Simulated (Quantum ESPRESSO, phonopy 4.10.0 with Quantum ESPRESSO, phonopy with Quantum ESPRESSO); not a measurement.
# WS2, 1 layer: phonons by finite displacements, part 2 of 2

How does WS2, 1 layer vibrate?

Quantum ESPRESSO 7.5; DFT LDA, plane waves, GBRV ultrasoft pseudopotentials (first level; the others are named where they enter).

So far. Step 4 (Force constants by phonopy, Quantum ESPRESSO LDA (own …): The lowest mode on the 3×3×1 mesh, acoustic ones at Γ apart, lies at 110 cm⁻¹.

## 7. Force constants by phonopy, Quantum ESPRESSO PBEsol (own cell)

Level of this step: DFT PBEsol, plane waves, GBRV ultrasoft pseudopotentials (phonopy 4.10.0 with Quantum ESPRESSO).

phonons.py

```python
import numpy as np
import phonopy

ph = phonopy.load('phonopy_disp.yaml', produce_fc=False, is_nac=False)
f = np.load('forces.npy')
ph.forces = f - f.mean(axis=1, keepdims=True)
ph.produce_force_constants()
ph.symmetrize_force_constants()
ph.run_mesh([3, 3, 1], is_gamma_center=True)
for q, w, x in zip(ph.mesh.qpoints, ph.mesh.weights, ph.mesh.frequencies):
    print('q', np.round(q, 4), 'weight', w, 'THz', np.round(x, 3))
ph.run_mesh([15, 15, 1], is_gamma_center=True)
ph.run_thermal_properties(temperatures=[100, 300], cutoff_frequency=0.05)
for t, F, S, C in zip(*ph.thermal_properties.thermal_properties):
    print(f'T {t:.0f} K  F {F:.3f} kJ/mol  S {S:.3f} J/K/mol  Cv {C:.3f} J/K/mol')
```

Started as:

```bash
$ python phonons.py
```

The program printed:

```text
q [0. 0. 0.] weight 1 THz [-0.     0.     0.     8.859  8.859 10.667 10.667 12.478 13.143]
q [0.3333 0.     0.    ] weight 6 THz [ 3.257  3.476  4.939  9.468 10.365 10.426 10.766 11.3   12.226]
q [0.3333 0.3333 0.    ] weight 2 THz [ 4.296  4.409  5.486 10.12  10.478 10.56  10.728 10.849 11.778]
T 100 K  F 14.494 kJ/mol  S 17.176 J/K/mol  Cv 26.749 J/K/mol
T 300 K  F 5.691 kJ/mol  S 68.381 J/K/mol  Cv 63.201 J/K/mol
```

Numbers from this step:

```
mean frequency                                                     : 281.1 cm⁻¹
highest optical zone-centre mode (no LO-TO term)                   : 438.4 cm⁻¹
lowest optical zone-centre mode                                    : 295.5 cm⁻¹
lowest mode on the q mesh (acoustic ones at the zone centre apart) : 108.6 cm⁻¹
zero-point energy per atom                                         : 52.25 meV
heat capacity at 300 K                                             : 21.10 J/(mol atoms K)
vibrational entropy at 300 K                                       : 22.95 J/(mol atoms K)
```

No LO-TO term; unit eigenvectors of the mass-weighted matrix. Modes at Γ, with each element's share of the kinetic energy:

| mode | frequency (cm⁻¹) | W % | S % |
| --- | --- | --- | --- |
| 1 | 0.0 | 74 | 26 |
| 2 | 0.0 | 74 | 26 |
| 3 | 0.0 | 74 | 26 |
| 4 | 295.5 | 0 | 100 |
| 5 | 295.5 | 0 | 100 |
| 6 | 355.8 | 26 | 74 |
| 7 | 355.8 | 26 | 74 |
| 8 | 416.2 | 0 | 100 |
| 9 | 438.4 | 26 | 74 |

Frequencies (cm⁻¹) at each irreducible wavevector; negative means imaginary. Frequencies by wavevector:

| q (fractions) | star | mode 1 | mode 2 | mode 3 | mode 4 | mode 5 | mode 6 | mode 7 | mode 8 | mode 9 |
| --- | --- | --- | --- | --- | --- | --- | --- | --- | --- | --- |
| 0 0 0 | 1 | 0 | 0 | 0 | 295.5 | 295.5 | 355.8 | 355.8 | 416.2 | 438.4 |
| 0.3333 0 0 | 6 | 108.6 | 116 | 164.8 | 315.8 | 345.7 | 347.8 | 359.1 | 376.9 | 407.8 |
| 0.3333 0.3333 0 | 2 | 143.3 | 147.1 | 183 | 337.6 | 349.5 | 352.3 | 357.8 | 361.9 | 392.9 |

Phonopy, no LO-TO term. The phonon branches at the labelled points (cm⁻¹):

| point | branch 1 | branch 2 | branch 3 | branch 4 | branch 5 | branch 6 | branch 7 | branch 8 | branch 9 |
| --- | --- | --- | --- | --- | --- | --- | --- | --- | --- |
| Γ | 0 | 0 | 0 | 296 | 296 | 356 | 356 | 416 | 438 |
| halfway | 78 | 95 | 142 | 309 | 334 | 350 | 355 | 398 | 412 |
| M | 134 | 140 | 178 | 324 | 342 | 345 | 367 | 370 | 402 |
| halfway | 143 | 143 | 177 | 335 | 342 | 346 | 364 | 366 | 398 |
| K | 143 | 147 | 183 | 338 | 350 | 352 | 358 | 362 | 393 |
| halfway | 92 | 111 | 151 | 315 | 339 | 350 | 354 | 387 | 409 |
| Γ | 0 | 0 | 0 | 296 | 296 | 356 | 356 | 416 | 438 |

The phonon branches as a text plot (rows in cm⁻¹):

```
    429 |******                                           *******
    411 |**********************                 *****************
    393 |         ****         *****************    ****
    374 |             **************            ****
    356 |******************       *******************************
    338 |         ******************************  ******
    320 |      ***  *************               ******  ****
    301 |***********                                  ***********
    283 |
    265 |
    247 |
    228 |
    210 |
    192 |                               **
    174 |             ******************  ********
    155 |           **                 ***        ****
    137 |         **     *************************    **
    119 |        *    ***                       ******  **
    100 |      ** ******                          ******  **
     82 |    **  ***                                  ****
     64 |   *  ***                                      ******
     46 |    ****                                         ****
     27 | *****                                             ****
      9 |***                                                  ***
         Γ                   M           K                      Γ
```

The phonon density of states has structure finer than the step of the table below, so its rows give means over 10 cm⁻¹, whole bins alone (the curve runs from -10 to 462 cm⁻¹). Peaks (cm⁻¹: height): S 348.9: 0.131, 402.2: 0.0482; W 141.3: 0.0520, 173.9: 0.0349, 348.9: 0.0183.

Phonopy on the run's constants, 21x21x1 mesh, Gaussian sigma 3.4 cm-1. Phonon density of states against wavenumber; means over each step; values in 1/cm⁻¹/cell:

| wavenumber (cm⁻¹) | S | W |
| --- | --- | --- |
| 0 | 1.7e-4 | 4.9e-4 |
| 10 | 4.1e-4 | 0.00114 |
| 20 | 9.1e-4 | 0.00252 |
| 30 | 0.00131 | 0.00361 |
| 40 | 0.00135 | 0.00365 |
| 50 | 0.00181 | 0.00493 |
| 60 | 0.00218 | 0.00594 |
| 70 | 0.00221 | 0.00606 |
| 80 | 0.00300 | 0.00849 |
| 90 | 0.00306 | 0.00876 |
| 100 | 0.00362 | 0.0108 |
| 110 | 0.00456 | 0.0143 |
| 120 | 0.00547 | 0.0183 |
| 130 | 0.00812 | 0.0297 |
| 140 | 0.0102 | 0.0455 |
| 150 | 0.00318 | 0.0167 |
| 160 | 0.00182 | 0.0109 |
| 170 | 0.00434 | 0.0254 |
| 180 | 0.00373 | 0.0202 |
| 190 | 2.1e-4 | 9.9e-4 |
| 200 | 0 | 0 |
| 210 | 0 | 0 |
| 220 | 0 | 0 |
| 230 | 0 | 0 |
| 240 | 0 | 0 |
| 250 | 0 | 0 |
| 260 | 0 | 0 |
| 270 | 0 | 0 |
| 280 | 5.6e-6 | 0 |
| 290 | 0.00249 | 1.2e-6 |
| 300 | 0.0170 | 4.9e-5 |
| 310 | 0.0242 | 1.7e-4 |
| 320 | 0.0339 | 3.8e-4 |
| 330 | 0.0322 | 7.5e-4 |
| 340 | 0.0646 | 0.00651 |
| 350 | 0.114 | 0.0166 |
| 360 | 0.0816 | 0.0108 |
| 370 | 0.0430 | 0.00792 |
| 380 | 0.00868 | 0.00245 |
| 390 | 0.0139 | 0.00268 |
| 400 | 0.0414 | 0.00557 |
| 410 | 0.0413 | 0.00434 |
| 420 | 0.0148 | 0.00177 |
| 430 | 0.00369 | 0.00122 |
| 440 | 0.00130 | 4.5e-4 |
| 450 | 2.2e-5 | 8.3e-6 |

Harmonic thermodynamic functions per atom, summed by phonopy over a mesh off the zone centre; melting is ignored. Thermodynamic functions:

| T (K) | F_vib (meV/atom) | S (J/mol-atom/K) | C_V (J/mol-atom/K) |
| --- | --- | --- | --- |
| 0 | 52.25 | 0 | 0 |
| 50 | 51.93 | 1.82 | 3.392 |
| 100 | 49.99 | 5.843 | 8.953 |
| 200 | 39.13 | 15.06 | 17.55 |
| 300 | 19.29 | 22.95 | 21.1 |
| 400 | -7.89 | 29.26 | 22.65 |
| 500 | -40.97 | 34.41 | 23.43 |
| 600 | -78.93 | 38.73 | 23.88 |
| 700 | -121 | 42.43 | 24.16 |
| 800 | -166.7 | 45.67 | 24.34 |
| 900 | -215.6 | 48.54 | 24.46 |
| 1000 | -267.2 | 51.12 | 24.55 |

The highest optical mode at Γ goes from 443 cm⁻¹ in the first level to 438 cm⁻¹, in a cell 1.3 % larger, which alone would push it that way.

## 8. Side by side: Quantum ESPRESSO LDA GBRV ultrasoft 40 (own cell) and Quantum ESPRESSO PBEsol GBRV ultrasoft 40 (own cell)

Modes are matched by rank at each shared wavevector, so modes of unlike symmetry can be paired where their order differs.

Numbers from this step:

```yaml
root_mean_square_difference: 4.39 cm⁻¹
largest_difference: 5.92 cm⁻¹
root_mean_square_difference_on_the_path: 4.2 cm⁻¹
largest_difference_on_the_path: 5.9 cm⁻¹
```

The 12 of 24 modes that differ most. Frequencies side by side:

| q (reciprocal lattice) | mode | Quantum ESPRESSO LDA GBRV ultrasoft 40 (own cell) (cm⁻¹) | Quantum ESPRESSO PBEsol GBRV ultrasoft 40 (own cell) (cm⁻¹) |
| --- | --- | --- | --- |
| 0 0 0 | 6 | 360.9 | 355.8 |
| 0 0 0 | 7 | 360.9 | 355.8 |
| 0 0 0 | 8 | 421.3 | 416.2 |
| 0 0 0 | 9 | 443.1 | 438.4 |
| 0.3333 0 0 | 5 | 350.9 | 345.7 |
| 0.3333 0 0 | 7 | 363.9 | 359.1 |
| 0.3333 0 0 | 8 | 382.2 | 376.9 |
| 0.3333 0 0 | 9 | 413.4 | 407.8 |
| 0.3333 0.3333 0 | 4 | 342.9 | 337.6 |
| 0.3333 0.3333 0 | 7 | 363.1 | 357.8 |
| 0.3333 0.3333 0 | 8 | 367.8 | 361.9 |
| 0.3333 0.3333 0 | 9 | 398.6 | 392.9 |

Lines: Quantum ESPRESSO LDA GBRV ultrasoft 40 (own cell). Phonon branches along the path, in cm⁻¹:

| point | branch 1 | branch 2 | branch 3 | branch 4 | branch 5 | branch 6 | branch 7 | branch 8 | branch 9 |
| --- | --- | --- | --- | --- | --- | --- | --- | --- | --- |
| Γ | 0 | 0 | 0 | 300 | 300 | 361 | 361 | 421 | 443 |
| halfway | 79 | 96 | 144 | 313 | 338 | 355 | 360 | 403 | 417 |
| M | 136 | 142 | 180 | 328 | 347 | 350 | 371 | 375 | 408 |
| halfway | 144 | 144 | 179 | 340 | 347 | 351 | 369 | 371 | 403 |
| K | 145 | 148 | 186 | 343 | 354 | 357 | 363 | 368 | 399 |
| halfway | 93 | 112 | 154 | 319 | 344 | 356 | 359 | 392 | 415 |
| Γ | 0 | 0 | 0 | 300 | 300 | 361 | 361 | 421 | 443 |

The same for Quantum ESPRESSO PBEsol GBRV ultrasoft 40 (own cell):

| point | branch 1 | branch 2 | branch 3 | branch 4 | branch 5 | branch 6 | branch 7 | branch 8 | branch 9 |
| --- | --- | --- | --- | --- | --- | --- | --- | --- | --- |
| Γ | 0 | 0 | 0 | 296 | 296 | 356 | 356 | 416 | 438 |
| M | 134 | 140 | 178 | 324 | 342 | 345 | 367 | 370 | 402 |
| K | 143 | 147 | 183 | 338 | 350 | 352 | 358 | 362 | 393 |
| Γ | 0 | 0 | 0 | 296 | 296 | 356 | 356 | 416 | 438 |

The first set of phonon branches as a text plot (rows in cm⁻¹):

```
    434 |******                                           *******
    415 |************************               *****************
    397 |         ****           ***************    ****
    378 |             ***************           ****
    360 |********************      ******************************
    342 |         ****  ********************************
    323 |      ***  *************                 ****  ****
    305 |***********                                  ***********
    286 |
    268 |
    249 |
    231 |
    212 |
    194 |                               **
    175 |             ******************  ********
    157 |           **                            ****
    138 |         **     *************************    **
    120 |        *    ***                       ******  **
    102 |      ** ******                          ******  **
     83 |    **  ***                                  ****
     65 |   *  ***                                      ******
     46 |    ****                                         ****
     28 | *****                                             ****
      9 |***                                                  ***
         Γ                   M           K                      Γ
```

Differences on the mesh leave out the acoustic modes at Γ and count each listed wavevector once.

The largest difference on the solved modes is 5.9 cm⁻¹, 1.3 % of the first level's highest frequency, between 368 and 362 cm⁻¹ as paired by rank.

## 9. All levels side by side

Results and cost are set side by side.

No LO-TO term in any row. Ladder, by row:

| level | volume (Å³/atom) | highest (cm⁻¹) | mean (cm⁻¹) | softest on the mesh (cm⁻¹) | zero-point energy (eV/cell) | CPU time (s) | supercell |
| --- | --- | --- | --- | --- | --- | --- | --- |
| Quantum ESPRESSO LDA GBRV ultrasoft 40 (own cell) | 51.19 | 443.1 | 284.9 | 109.7 | 0.1589 | 8307 | 3x3x1 |
| Quantum ESPRESSO PBEsol GBRV ultrasoft 40 (own cell) | 51.84 | 438.4 | 281.1 | 108.6 | 0.1568 | 8352 | 3x3x1 |

The highest mode spans 438.4 to 443.1 cm⁻¹ over the rows.

## 10. What came out

```yaml
space_group_after_relaxation: P-6m2
highest_optical_zone_centre_mode_no_lo_to_term_first_level: 443.1 cm⁻¹
lowest_mode_on_the_q_mesh_acoustic_ones_at_the_zone_centre_apart_first_level: 109.7 cm⁻¹
zero_point_energy_per_atom_first_level: 53.0 meV
heat_capacity_at_300_k_first_level: 21.0 J/(mol atoms K)
highest_frequency_quantum_espresso_lda_gbrv_ultrasoft_40_own_cell: 443.1 cm⁻¹
highest_frequency_quantum_espresso_pbesol_gbrv_ultrasoft_40_own_cell: 438.4 cm⁻¹
```

In words: Each in its own relaxed cell, Quantum ESPRESSO PBEsol GBRV ultrasoft 40 misses Quantum ESPRESSO LDA GBRV ultrasoft 40 by 0.99 % of its highest frequency (root mean square). With Quantum ESPRESSO LDA, WS2 is stable on the wavevectors solved, and its spectrum reaches 443 cm⁻¹. Where modes are paired by rank, a crossing of modes can hide larger changes than these shares show. These are harmonic frequencies at zero temperature: anharmonic shifts and linewidths and thermal expansion are left out. Spin-orbit coupling is left out, which can matter for the heavy elements here. The sheet is repeated along c with vacuum between and no cut of the Coulomb interaction; the bending branch near Γ is rough. The cell holds a single layer. Volumes include the vacuum, so their changes are changes of area.

Measured cost of this study's runs, whether or not they are used above (Quantum ESPRESSO, WS2), all on 8 threads of Arm Neoverse V2, shared host:

| run | level | atoms | k-mesh | supercell | wall time |
| --- | --- | --- | --- | --- | --- |
| relax cell and atoms | LDA | 3 | 9×9×1 | – | 60 s |
| forces on displaced supercells | LDA | 3 in the unit cell | 3×3×1 | 3×3×1 | 16 min |
| forces on displaced supercells | PBEsol | 3 in the unit cell | 3×3×1 | 3×3×1 | 16 min |

[Host names and launcher messages were left out of these logs when they were recorded.]

[Logs are printed without paths, hosts, clocks, repeated set-up lines and the standing remarks that a program may print on its own settings, such as how far it seeks lower states.]

[Hosts, paths, dates, database ids (printed as entryN), source tags and the programs' standing remarks are cut or masked in the printed files.]
